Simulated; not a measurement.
**Surface bands of Si(111)-(1x1)-I, top site, H below**

The cell holds 12 atoms: 1 H, 10 Si and 1 I. Its edges and angles: a = 3.840 Å, b = 3.840 Å, c = 35.324 Å, α = 90.0°, β = 90.0°, γ = 120.0°. Vacuum lies along c.

```
H Si I
1.0
     3.83959    0.00000    0.00000
    -1.91979    3.32518    0.00000
     0.00000    0.00000   35.32380
H Si I
1 10 1
Direct
  0.00000 0.00000 0.25467
  0.00000 0.00000 0.29725
  0.66667 0.33333 0.31944
  0.66667 0.33333 0.38600
  0.33333 0.66667 0.40819
  0.33333 0.66667 0.47520
  0.00000 0.00000 0.49783
  0.00000 0.00000 0.56482
  0.66667 0.33333 0.58747
  0.66667 0.33333 0.65452
  0.33333 0.66667 0.67663
  0.33333 0.66667 0.74639
```

* method: plane-wave DFT, PBE, built-in PAW (and 2 further levels or steps)
* program: unnamed code
* settings of one run: cutoff 420 eV, 12×12×1 k-mesh, smearing width 0.05 eV, surface Si(111)-(1x1)-I, top site, H below
* cost: 5 runs, 14 min in all on 4 threads of Arm Neoverse V2, shared host (the runs of this entry)
* notes: The program’s warnings: xc potential rough in thin density. Semilocal functionals give gaps that are too small, and confinement in a thin slab widens them. The in-plane lattice is held at a typed value, so part of the relaxation answers the strain against the functional’s own lattice constant. Image-potential states are missing at this level, since the potential falls off too fast in the vacuum.
* ionisation energy, upper face, without spin-orbit coupling: 4.43 eV
* electron affinity, upper face, without spin-orbit coupling: 4.09 eV
* ionisation energy, upper face, with spin-orbit coupling: 4.12 eV
* electron affinity, upper face, with spin-orbit coupling: 3.99 eV
* gap without spin-orbit coupling: 0.346 eV
* gap with spin-orbit coupling: 0.126 eV
* largest split over 2k that stays linear in k: 0.125 eV Å
* surface-weighted level nearest the Fermi level at the zone centre: -0.152 eV
* surface-weighted level nearest the Fermi level at M: -1.03 eV

3 levels at the symmetry points, from 3 eV under the Fermi level to 2.2 eV over it, pass the bound for weight on the outer layers; the nearest lies at -0.15 eV at Γ. Levels are listed where the outer two layers of both faces together hold 0.3 more of the projected weight than an even spread would give them (0.9 at most); these levels are without spin-orbit coupling; free-electron-like surface states are only partly caught by such projections, and levels that are merely confined by the slab can pass too.

[Logs are printed without paths, hosts, clocks, repeated set-up lines and the standing remarks that a program may print on its own settings, such as how far it seeks lower states.]

[Hosts, paths, dates, database ids (printed as entryN), source tags and the programs' standing remarks are cut or masked in the printed files.]

[Maps of the electrostatic potential energy from the program leave out the sawtooth potential of an applied field or a dipole correction, so their vacuum need not be flat; planar profiles and work functions include it.]
